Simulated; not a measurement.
## WS2/WS2/WS2 (multilayer of trigonal-prismatic sheets): band gap by G0W0 on PBE

Aim: the quasiparticle gap of WS2/WS2/WS2 (multilayer of trigonal-prismatic sheets), starting from PBE.

Calculated with an electronic-structure code; PBE, then G0W0 on it, plane waves, PAW.

### Step 1. Set-up

The cell holds 9 atoms: 3 W and 6 S. Cell: a = 3.185 Å, b = 3.185 Å, c = 58.000 Å, α = 90.0°, β = 90.0°, γ = 120.0°. Regions: layer 1 (WS2), 3 atoms (1 W and 2 S); layer 2 (WS2), 3 atoms (1 W and 2 S); layer 3 (WS2), 3 atoms (1 W and 2 S). Vacuum lies along c.

The start is a generated structure, not a measured one. In the band run's own cell and settings the largest force is 0.12 eV/Å. Spin-orbit coupling is left out unless a step names it. The default PAW set here is soft_2. Its files were made with PBE. The Coulomb interaction is cut off across the vacuum.

### Step 2. Relaxation

The structure is relaxed first.

This step: DFT, PBE-D3(BJ), plane waves, PAW.

input.yaml

```yaml
crystal:
  lattice:
    - [3.185, 0.0, 0.0]
    - [-1.5925, 2.7582909111, 0.0]
    - [0.0, 0.0, 58.0]
  atoms:
    - { symbol: W, position: [0.3333333333, 0.6666666667, 0.394137931] }
    - { symbol: S, position: [0.6666666667, 0.3333333333, 0.4212068966] }
    - { symbol: S, position: [0.6666666667, 0.3333333333, 0.3670689656] }
    - { symbol: W, position: [0.6666666667, 0.3333333333, 0.5] }
    - { symbol: S, position: [0.3333333333, 0.6666666667, 0.5270689655] }
    - { symbol: S, position: [0.3333333333, 0.6666666667, 0.4729310345] }
    - { symbol: W, position: [0.3333333333, 0.6666666667, 0.605862069] }
    - { symbol: S, position: [0.6666666667, 0.3333333333, 0.6329310344] }
    - { symbol: S, position: [0.6666666667, 0.3333333333, 0.5787931034] }
  periodic: [true, true, false]
kpoints:
  mp_grid: { grid: [9, 9, 1] }
hamiltonian:
  xc: pbe
  dispersion: d3bj
scf:
  occupations: { method: fermi_dirac, width: 0.02 }
relax:
  f_tol: 0.01
  max_steps: 100
  cell: {}
```

The run is started by

```
$ dft run input.yaml --threads 3 --pin off --max-ram 92160MiB --backend cuda --events-out ev --progress --plain --runs-dir out --devices 1 --max-vram 13GiB
```

Numbers of over 12 decimals in the logs are rounded to 6 here.

Output:

```text
GPUs: using 1 of 1 available (devices: 1).
Engine: dft, x86_64-unknown-linux-gnu
Pseudopotentials: kind: paw
Pseudopotential: W, paw, valence charge 14, recommended cutoff 420 eV (normal), W.paw
Pseudopotential: S, paw, valence charge 6, recommended cutoff 420 eV (normal), S.paw
Functional definition: PBE
  parameter kappa = 0.804
  parameter beta = 0.066725
  exchange = pbe_x(kappa = kappa, mu = beta*pi^2/3)
  correlation = pbe_c(beta = beta)
device memory: the entry about to start is reckoned to put 4.9 GiB on a device that reports 34.4 GiB free (of which the cap on the GPU budget leaves the run 13.0 GiB)
GPU FFT provider: cuFFT
GPU libraries: cuBLAS 13.8.2, cuFFT 12.4.0, cuSOLVER 12.3.4
Crystal: 9 atoms, lattice volume = 509.539 Å³
Basis set: ecut = 420 eV, 10045 PW (Γ), exchange–correlation on 48×48×800 points (8 copies of the dense FFT grid, shifted against one another)
Bands: 48, of which v1, the nominal top of the filled ones, is band 39 counted from 1 (38 counted from 0)
Symmetry: 12 space group operations
Space group: P-6m2 (ITA 187), of the structure as read, at distance tolerance 8.0e-5 Å
k-points: 12 of 81 (time reversal used)
Non-local potential: W, projectors of the file, l = 0: 3, l = 1: 2, l = 2: 2, l = 3: 1
Non-local potential: S, projectors of the file, l = 0: 2, l = 1: 2, l = 2: 2
PAW form: soft (Blöchl's): semilocal exchange-correlation on the pseudo side does not see the compensation charge
PAW one-centre angular grid: W, 590 points (default); XC on 64 Gauss nodes
PAW one-centre angular grid: S, 110 points (default); XC on 64 Gauss nodes
Initial density: superposition of atomic densities (neutral atoms: chi_scale 0, normalization atom), corrected by the library's trained network
Initial wavefunctions: pseudopotential atomic-orbital guess
GPU buffer pool allocated for 230400 grid points (all kernels)
GPU transforms: local potential and band sums: pruned to the plane-wave sphere, on 24×24×400
Functional: x = pbe(κ = 0.804, μ = 0.219515), c = pbe(β = 0.066725)
SCF iter   1: F=—  HF=-36577.613380 eV  |F-HF|=—  |Δ(HF+E_count)|=         —  Δρ=2.96e-3  dr2=5.84e-2  ethr=1.77e-3  ⟨swp⟩=13.6  Hψ=3915  notcnv=0
preconditioner: auto → Resta (q_TF=auto, 1.995 Å⁻¹)  ε∞=3.1  [insulator: Δε(μ)=1.127 eV  Ē_g=8.323 eV  σ=0.020 eV  W_gap=1.00  n_scr=36 (ndim 8)  ℏωp=12.1 eV  f_vac=0.672  D(μ)=0.00/eV (n_scr^D=0)  ε∞_Penn≈3.1  vacuum switching on, ρ_ref=5.0e-3 e/Å³]
SCF iter   2: F=—  HF=-36577.627518 eV  |F-HF|=—  |Δ(HF+E_count)|=   1.41e-2  Δρ=1.80e-3  dr2=3.78e-2  ethr=7.48e-5  ⟨swp⟩=4.7  Hψ=1644  notcnv=0  defer=31
SCF iter   3: F=—  HF=-36577.626840 eV  |F-HF|=—  |Δ(HF+E_count)|=   6.78e-4  Δρ=1.17e-3  dr2=3.08e-3  ethr=4.85e-5  ⟨swp⟩=3.4  Hψ=1037  notcnv=0  defer=31
SCF iter   4: F=—  HF=-36577.631521 eV  |F-HF|=—  |Δ(HF+E_count)|=   4.68e-3  Δρ=4.32e-4  dr2=2.06e-3  ethr=3.95e-6  ⟨swp⟩=3.8  Hψ=1420  notcnv=0  defer=31
SCF iter   5: F=—  HF=-36577.631579 eV  |F-HF|=—  |Δ(HF+E_count)|=   5.82e-5  Δρ=8.88e-5  dr2=5.78e-5  ethr=2.64e-6  ⟨swp⟩=2.6  Hψ=888  notcnv=0  defer=31
SCF iter   6: F=—  HF=-36577.631673 eV  |F-HF|=—  |Δ(HF+E_count)|=   9.44e-5  Δρ=3.26e-5  dr2=8.83e-6  ethr=7.42e-8  ⟨swp⟩=3.5  Hψ=1371  notcnv=0  defer=31
SCF iter   7: F=—  HF=-36577.631677 eV  |F-HF|=—  |Δ(HF+E_count)|=   3.12e-6  Δρ=1.05e-5  dr2=1.29e-6  ethr=1.13e-8  ⟨swp⟩=2.8  Hψ=1034  notcnv=0  defer=31
SCF iter   8: F=—  HF=-36577.631677 eV  |F-HF|=—  |Δ(HF+E_count)|=   4.59e-7  Δρ=4.96e-6  dr2=3.32e-7  ethr=1.65e-9  ⟨swp⟩=3.2  Hψ=1111  notcnv=0  defer=31
SCF iter   9: F=-36577.631677 eV  HF=-36577.631677 eV  |F-HF|=5.56e-8  |Δ(HF+E_count)|=   5.11e-8  Δρ=2.75e-6  dr2=9.63e-8  ethr=1.28e-10  ⟨swp⟩=7.8  Hψ=2930  notcnv=0
SCF 1 converged in 9 iterations: F = -36577.631677 eV  dr2 = 9.63e-8
  greatest PAW one-centre occupation: 1.000 electrons in one spin orbital (limit 2), on the W atom at site 6 (counted from 0), in its partial waves of l = 0
relax step   1: F+E_penalty+E_count = -36577.63167696 eV  Δ(F+E_penalty+E_count) = +0.000e0 eV  max|allowed force component| = 8.795e-2 eV/Å  Δτ_max = 0.0000 Å  P = -5.476 N/m  Ω = 509.539 Å³  fix = [c, alpha, beta]  reactions: c -0.000 N/m  (9 SCF iters, dr2 threshold 1.00e-7 eV, accepted)
[...]
relax step   2: F+E_penalty+E_count = -36577.61668259 eV  Δ(F+E_penalty+E_count) = +1.499e-2 eV  max|allowed force component| = 2.399e-1 eV/Å  Δτ_max = 0.1469 Å  P = +4.925 N/m  Ω = 489.719 Å³  energy of the carried Pulay correction = +1.106e-3 eV  fix = [c, alpha, beta]  (9 SCF iters, dr2 threshold 9.00e-7 eV, rejected (line search))
[...]
relax step   3: F+E_penalty+E_count = -36577.66045840 eV  Δ(F+E_penalty+E_count) = -2.878e-2 eV  max|allowed force component| = 3.333e-2 eV/Å  Δτ_max = 0.0422 Å  P = -0.327 N/m  Ω = 500.439 Å³  energy of the carried Pulay correction = +5.024e-4 eV  fix = [c, alpha, beta]  reactions: c -0.000 N/m  (15 SCF iters, accepted)
[...]
relax step   4: F+E_penalty+E_count = -36577.66094359 eV  Δ(F+E_penalty+E_count) = -4.852e-4 eV  max|allowed force component| = 1.796e-2 eV/Å  Δτ_max = 0.0344 Å  P = -0.063 N/m  Ω = 500.268 Å³  energy of the carried Pulay correction = +5.119e-4 eV  fix = [c, alpha, beta]  reactions: c -0.000 N/m  (9 SCF iters, dr2 threshold 6.94e-8 eV, accepted)
[...]
relax step   5: F+E_penalty+E_count = -36577.66099385 eV  Δ(F+E_penalty+E_count) = -5.026e-5 eV  max|allowed force component| = 8.874e-3 eV/Å  Δτ_max = 0.0085 Å  P = +0.048 N/m  Ω = 500.264 Å³  energy of the carried Pulay correction = +5.121e-4 eV  fix = [c, alpha, beta]  reactions: c +0.000 N/m  (8 SCF iters, dr2 threshold 2.02e-8 eV, accepted)
[...]
relax step   6: F+E_penalty+E_count = -36577.66049726 eV  Δ(F+E_penalty+E_count) = +4.966e-4 eV  max|allowed force component| = 8.947e-3 eV/Å  Δτ_max = 0.0000 Å  P = +0.046 N/m  Ω = 500.264 Å³  fix = [c, alpha, beta]  reactions: c +0.000 N/m  stress off target by 4.63e-2 N/m on what of the cell is left free  SCF on the basis re-selected at this cell (its energy is not comparable with the rows above)  (7 SCF iters)
basis re-selected at this cell: Δ(F+E_penalty+E_count) = +4.966e-4 eV, ΔP = -0.001 N/m vs the last step (what re-selecting the basis moved, of the pressure what is left beyond the Pulay correction that the steps carried, after the strain that the cell walked since its last selection, with what the two solves' SCF thresholds leave and, on support functions, any second-order correction that the steps lacked; it is no m [...]
SCF converged after 7 iterations
Free energy (F): -36577.660497 eV
Harris-Foulkes:  -36577.660497 eV  (|F-HF|=1.75e-10)
Internal energy: -36577.660497 eV  (E = F + TS)
E sigma→0 (E₀):  -36577.660497 eV
Fermi energy:    -4.540920 eV
--- Per-component energies (eV) ---
  E_band       = -1867.866042
  E_kinetic    = 2000.930989
  E_local      = -554669.351235  (includes V_loc(G=0)·N_el)
  E_nonlocal   = 172.112315
  E_hartree    = 276140.053953
  E_xc         = -1387.358135
  E_vxc        = -1246.306957  (∫ρ·V_xc dr)
  E_paw        = -29289.464780  (= ΣΔE_a)
  E_vpaw       = -405.358991  (= ΣTr[D̂ρ^β])
  E_aug_tail   = -0.000186  (compensation charges beyond the density's cutoff)
  E_ewald      = 270458.934456
  E_disp       = -3.517873  (pairwise vdW)
  E_smearing   = -0.000000  (= −TS)
  E_closure    = -0.000000  (closes the sum)
  Σ components = -36577.660497   (vs F -36577.660497, Δ=0.00e0)
--- Forces (eV/Å), atoms counted from 1 ---
  atom   1  W      0.00000000     0.00000000    -0.00100562
  atom   2  S      0.00000000    -0.00000000     0.00654268
  atom   3  S     -0.00000000    -0.00000000    -0.00479827
  atom   4  W      0.00000000    -0.00000000    -0.00000000
  atom   5  S     -0.00000000     0.00000000     0.00894720
  atom   6  S     -0.00000000     0.00000000    -0.00894720
  atom   7  W     -0.00000000     0.00000000     0.00100562
  atom   8  S     -0.00000000    -0.00000000     0.00479827
  atom   9  S     -0.00000000    -0.00000000    -0.00654268
  max |Σ_I F_I| component: 2.78e-17 eV/Å
--- 2D stress c σ (N/m, compression-positive) ---
        0.046340      -0.000000      -0.000000
       -0.000000       0.046340      -0.000000
       -0.000000      -0.000000       0.000000
  P = ½ c Tr σ = 0.0463 N/m
--- Band table (eV; the first three rows and the last of 12) ---
  k-point 0: bands = [... 35 lower, -7.0384, -6.1023, -5.5018, -5.1342, -2.7774, -2.7774, -2.7693, -2.7693, ... 5 higher]
  k-point 1: bands = [... 35 lower, -6.7115, -6.1269, -5.7085, -5.5019, -3.0879, -3.0232, -2.9261, -2.9015, ... 5 higher]
  k-point 2: bands = [... 35 lower, -6.9597, -6.4745, -6.3952, -6.3847, -3.6291, -3.3656, -3.1823, -3.0791, ... 5 higher]
  k-point 11: bands = [... 35 lower, -8.0293, -5.7930, -5.7036, -5.6223, -3.7699, -3.7565, -3.7564, -2.9129, ... 5 higher]
--- Relaxed structure (5 steps of the walk, 4 accepted, 1 SCFs on fresh bases) ---
  F+E_penalty+E_count = -36577.66049726 eV   max|allowed force component| = 8.947e-3 eV/Å   (the final SCF, on the basis selected at the relaxed cell)
  cell:  # Å, volume = 500.2639 Å³
    - [3.155878, -1.616569016067665e-18, 0]
    - [-1.577939, 2.733071, 0]
    - [0, 0, 58.0]
  atoms:
    - { symbol: W, position: [0.333333, 0.666667, 0.395192] }
    - { symbol: S, position: [0.666667, 0.333333, 0.422340] }
    - { symbol: S, position: [0.666667, 0.333333, 0.368010] }
    - { symbol: W, position: [0.666667, 0.333333, 0.5] }
    - { symbol: S, position: [0.333333, 0.666667, 0.527135] }
    - { symbol: S, position: [0.333333, 0.666667, 0.472865] }
    - { symbol: W, position: [0.333333, 0.666667, 0.604808] }
    - { symbol: S, position: [0.666667, 0.333333, 0.631990] }
    - { symbol: S, position: [0.666667, 0.333333, 0.577660] }
```

Wall time 19 s (1 × NVIDIA H100 80GB HBM3 (shared by 6 runs) with 3 threads of AMD EPYC 7R13 (Zen 3), shared host); peak memory 1.1 GiB; 37 s of CPU time.

Relaxation path:

```csv
step,energy less that of the first step (eV),largest force component (eV/Å),volume (Å³)
1,0.0000,0.0879,509.54
2,0.0150,0.2399,489.72
3,-0.0288,0.0333,500.44
4,-0.0293,0.0180,500.27
5,-0.0293,0.0089,500.26
6*,-0.0288,0.0089,500.26
```

Relaxation steps marked * repeat the geometry before them on a plane-wave basis chosen anew for their cell, so energy and pressure can jump there. Relaxation step 2 was tried and not accepted.

The run keeps the 12 symmetry operations that it works with, so distortions that break them were not tested.

```
cell as run  before  after  change
      a (Å)   3.185  3.156  -0.9 %
      b (Å)   3.185  3.156  -0.9 %
```

The atoms that moved most (Å, along periodic axes as changes of fractional coordinates times the final cell, across vacuum about the mean position):

```csv
atom,dx,dy,dz,length
S9,0.000,0.000,-0.066,0.066
S2,0.000,0.000,0.066,0.066
W7,0.000,0.000,-0.061,0.061
W1,0.000,0.000,0.061,0.061
S8,0.000,0.000,-0.055,0.055
S3,0.000,0.000,0.055,0.055
```

The relaxed structure:

```cif
data_structure
_symmetry_space_group_name_H-M 'P 1'
_symmetry_Int_Tables_number 1
_cell_length_a 3.1559
_cell_length_b 3.1559
_cell_length_c 58.0000
_cell_angle_alpha 90.000
_cell_angle_beta 90.000
_cell_angle_gamma 120.000
_cell_volume 500.26
loop_
_atom_site_label
_atom_site_type_symbol
_atom_site_fract_x
_atom_site_fract_y
_atom_site_fract_z
_atom_site_occupancy
W1 W 0.33333 0.66667 0.39519 1
S2 S 0.66667 0.33333 0.42234 1
S3 S 0.66667 0.33333 0.36801 1
W4 W 0.66667 0.33333 0.50000 1
S5 S 0.33333 0.66667 0.52714 1
S6 S 0.33333 0.66667 0.47286 1
W7 W 0.33333 0.66667 0.60481 1
S8 S 0.66667 0.33333 0.63199 1
S9 S 0.66667 0.33333 0.57766 1
```

The program's warnings for this run: band table not solved further.

### Step 3. Bands along the symmetry lines

Levels along a band path and on the mesh show where this functional puts the band edges.

This step: DFT, PBE, plane waves, PAW.

The cell differs from the one that the last finished run ended in (c 58.000 → 53.800 Å).

input.yaml

```yaml
crystal:
  lattice:
    - [3.1558784816, 0.0, 0.0]
    - [-1.5779392408, 2.7330709363, 0.0]
    - [0.0, 0.0, 53.8]
  atoms:
    - { symbol: W, position: [0.3333333333, 0.6666666667, 0.3870100169] }
    - { symbol: S, position: [0.6666666667, 0.3333333333, 0.4162776184] }
    - { symbol: S, position: [0.6666666667, 0.3333333333, 0.3577055322] }
    - { symbol: W, position: [0.6666666667, 0.3333333333, 0.5] }
    - { symbol: S, position: [0.3333333333, 0.6666666667, 0.5292536339] }
    - { symbol: S, position: [0.3333333333, 0.6666666667, 0.4707463661] }
    - { symbol: W, position: [0.3333333333, 0.6666666667, 0.6129899831] }
    - { symbol: S, position: [0.6666666667, 0.3333333333, 0.6422944678] }
    - { symbol: S, position: [0.6666666667, 0.3333333333, 0.5837223816] }
  periodic: [true, true, false]
kpoints:
  mp_grid: { grid: [9, 9, 1] }
  band_path:
    path:
      - [0, 0, 0]
      - [0.5, 0, 0]
      - [0.3333333333333, 0.3333333333333, 0]
      - [0, 0, 0]
    npoints: 10
hamiltonian:
  xc: pbe
scf:
  occupations: { method: fermi_dirac, width: 0.02 }
  n_extra_bands: 7
output:
  eigenvalues: true
  forces: true
  stress: true
  write_density: true
  write_potential: true
  elf: true
  volumetric_format: npy
```

Output:

```text
[...]
GPUs: using 1 of 1 available (devices: 1).
[...]
GPU FFT provider: cuFFT
GPU libraries: cuBLAS 13.8.2, cuFFT 12.4.0, cuSOLVER 12.3.4
Crystal: 9 atoms, lattice volume = 464.038 Å³
Basis set: ecut = 420 eV, 8963 PW (Γ), exchange–correlation on 48×48×720 points (8 copies of the dense FFT grid, shifted against one another)
Bands: 46, of which v1, the nominal top of the filled ones, is band 39 counted from 1 (38 counted from 0)
Symmetry: 12 space group operations
[...]
k-points: 12 of 81 (time reversal used)
[...]
GPU buffer pool allocated for 207360 grid points (all kernels)
[...]
SCF iter   1: F=—  HF=-36574.124337 eV  |F-HF|=—  |Δ(HF+E_count)|=         —  Δρ=3.18e-3  dr2=6.32e-2  ethr=1.77e-3  ⟨swp⟩=11.8  Hψ=3576  notcnv=0
[...]
SCF iter  10: F=-36574.142632 eV  HF=-36574.142632 eV  |F-HF|=1.50e-9  |Δ(HF+E_count)|=   1.86e-8  Δρ=4.99e-7  dr2=9.98e-10  ethr=1.28e-10  ⟨swp⟩=13.7  Hψ=5613  notcnv=0
SCF 1 converged in 10 iterations: F = -36574.142632 eV  dr2 = 9.98e-10
[...]
NSCF: frozen V_eff on 31 k-points
SCF converged after 10 iterations
Free energy (F): -36574.142632 eV
[...]
Internal energy: -36574.142632 eV  (E = F + TS)
E sigma→0 (E₀):  -36574.142632 eV
Fermi energy:    -4.540969 eV
[...]
--- Forces (eV/Å), atoms counted from 1 ---
  atom   1  W      0.00000000     0.00000000    -0.08953241
  atom   2  S      0.00000000    -0.00000000    -0.01769765
  atom   3  S      0.00000000    -0.00000000    -0.11991536
  atom   4  W      0.00000000    -0.00000000    -0.00000000
  atom   5  S      0.00000000     0.00000000     0.00059999
  atom   6  S      0.00000000     0.00000000    -0.00059999
  atom   7  W      0.00000000     0.00000000     0.08953241
  atom   8  S     -0.00000000    -0.00000000     0.11991536
  atom   9  S      0.00000000    -0.00000000     0.01769765
  max |Σ_I F_I| component: 2.66e-17 eV/Å
--- 2D stress c σ (N/m, compression-positive) ---
        6.851221       0.000000       0.000000
       -0.000000       6.851221       0.000000
        0.000000       0.000000       0.000000
  P = ½ c Tr σ = 6.8512 N/m
--- Band table (eV; the first three rows and the last of 12) ---
  k-point 0: bands = [... 35 lower, -7.0385, -6.1024, -5.5019, -5.1342, -2.7775, -2.7775, -2.7694, -2.7694, ... 3 higher]
  k-point 1: bands = [... 35 lower, -6.7116, -6.1270, -5.7085, -5.5020, -3.0880, -3.0233, -2.9262, -2.9016, ... 3 higher]
  k-point 2: bands = [... 35 lower, -6.9598, -6.4745, -6.3953, -6.3848, -3.6291, -3.3657, -3.1824, -3.0792, ... 3 higher]
  k-point 11: bands = [... 35 lower, -8.0294, -5.7930, -5.7036, -5.6224, -3.7699, -3.7565, -3.7564, -2.9130, ... 3 higher]
```

It took 12 s on 1 × NVIDIA H100 80GB HBM3 (shared by 6 runs) with 3 threads; peak memory 1.1 GiB; 22 s of CPU time.

Numbers from this step:

| Quantity | Value |
| --- | --- |
| filled bands | 39 |
| gap | 1.134 eV |
| valence top at | Γ |
| conduction bottom at | k = (0.167, 0.167, 0.000) |
| least direct gap | 1.852 eV |
| cell height | 53.80 Å |
| thickness between outer atoms | 15.31 Å |
| ionisation potential (top face) | 5.134 eV |
| electron affinity (top face) | 4.000 eV |

Over mesh and path the gap is 1.134 eV, from k = Γ to k = (0.167, 0.167, 0.000). The least direct gap found is 1.852 eV, at k = (0.333, 0.333, 0.000). On the 9×9×1 mesh alone the same run gives 1.236 eV, so that mesh misses an edge of PBE: 1.236 − 1.134 = +0.102 eV.

Electronic bands along the path, in eV, zero at the top of the highest nominally filled band:

| point | band 36 | band 37 | band 38 | band 39 | band 40 | band 41 | band 42 | band 43 |
| --- | --- | --- | --- | --- | --- | --- | --- | --- |
| Γ | -1.90 | -0.97 | -0.37 | 0.00 | 2.36 | 2.36 | 2.36 | 2.36 |
| halfway | -1.95 | -1.53 | -1.45 | -1.42 | 1.51 | 1.79 | 1.92 | 2.02 |
| M | -1.70 | -1.61 | -1.52 | -1.46 | 2.39 | 2.41 | 2.42 | 2.70 |
| halfway | -2.59 | -1.11 | -0.99 | -0.91 | 2.03 | 2.08 | 2.11 | 2.79 |
| K | -2.90 | -0.66 | -0.57 | -0.49 | 1.36 | 1.38 | 1.38 | 2.22 |
| halfway | -1.85 | -1.46 | -1.44 | -1.43 | 1.13 | 1.44 | 1.77 | 2.17 |
| Γ | -1.90 | -0.97 | -0.37 | 0.00 | 2.36 | 2.36 | 2.36 | 2.36 |

ELF in the ca plane at fractional y = 0.333, with atoms of S and W within 0.2 Å of it. It is the smooth field of the valence electrons, not physical close to the nuclei.

Ten even steps from '0' (0.00) to '9' (0.94), each cell a mean:
```
00000000000000146898886323688887201355325542
00000000000001379996477424774699500122266564
00000000000002479993047424740399700012373165
00000000000001368997577423775699500123256663
00000000000000136888885222588886202455424432
00000000000000001234542232245431015777642235
00000000000000000001211242112100026887753346
00000000000000001345652222256542015777632224
```
Columns run along c (16.0 Å, from fractional 0.22 to 0.52 of the cell), rows up along a (3.2 Å). Atoms in or near the plane, at fractional coordinates: S at (0.42, 0.67), S at (0.36, 0.67), W at (0.50, 0.67).

Electrostatic potential energy in the ca plane at fractional y = 0.333, with atoms of S and W within 0.2 Å of it. With pseudopotentials it is smooth inside the atoms' cores, unlike the true potential.

Ten even steps from '0' (-47 eV) to '9' (0 eV), each cell a mean:
```
99999999999999999974467877764479999998752136
99999999999999999831116888611138999998610003
99999999999999999722205888502227999998500002
99999999999999999841026888620138999998610004
99999999999999999975567777765579999988753247
99999999999999999999887656788999999877887788
99999999999999999999987545789999999877888888
99999999999999999998887656788899999887887778
```
Columns run along c (16.0 Å, from fractional 0.22 to 0.52 of the cell; values clipped at the 3rd and 97th percentile), rows up along a (3.2 Å). Atoms in or near the plane, at fractional coordinates: S at (0.42, 0.67), S at (0.36, 0.67), W at (0.50, 0.67).

(Continued in part 2 of 3.)

[Paths, hosts, dates, memory and timing lines, banners, echoed tables and standing remarks are left out of the program output.]

[Logs are printed without paths, hosts, clocks, repeated set-up lines and the standing remarks that a program may print on its own settings, such as how far it seeks lower states.]

[Runs of the session that timed out or met a known fault of the program may be left out.]

[Cells called generated may have been cut or substituted from an entry of the Crystallography Open Database or the Materials Project.]

[Hosts, paths, dates, database ids (printed as entryN), source tags and the programs' standing remarks are cut or masked in the printed files.]
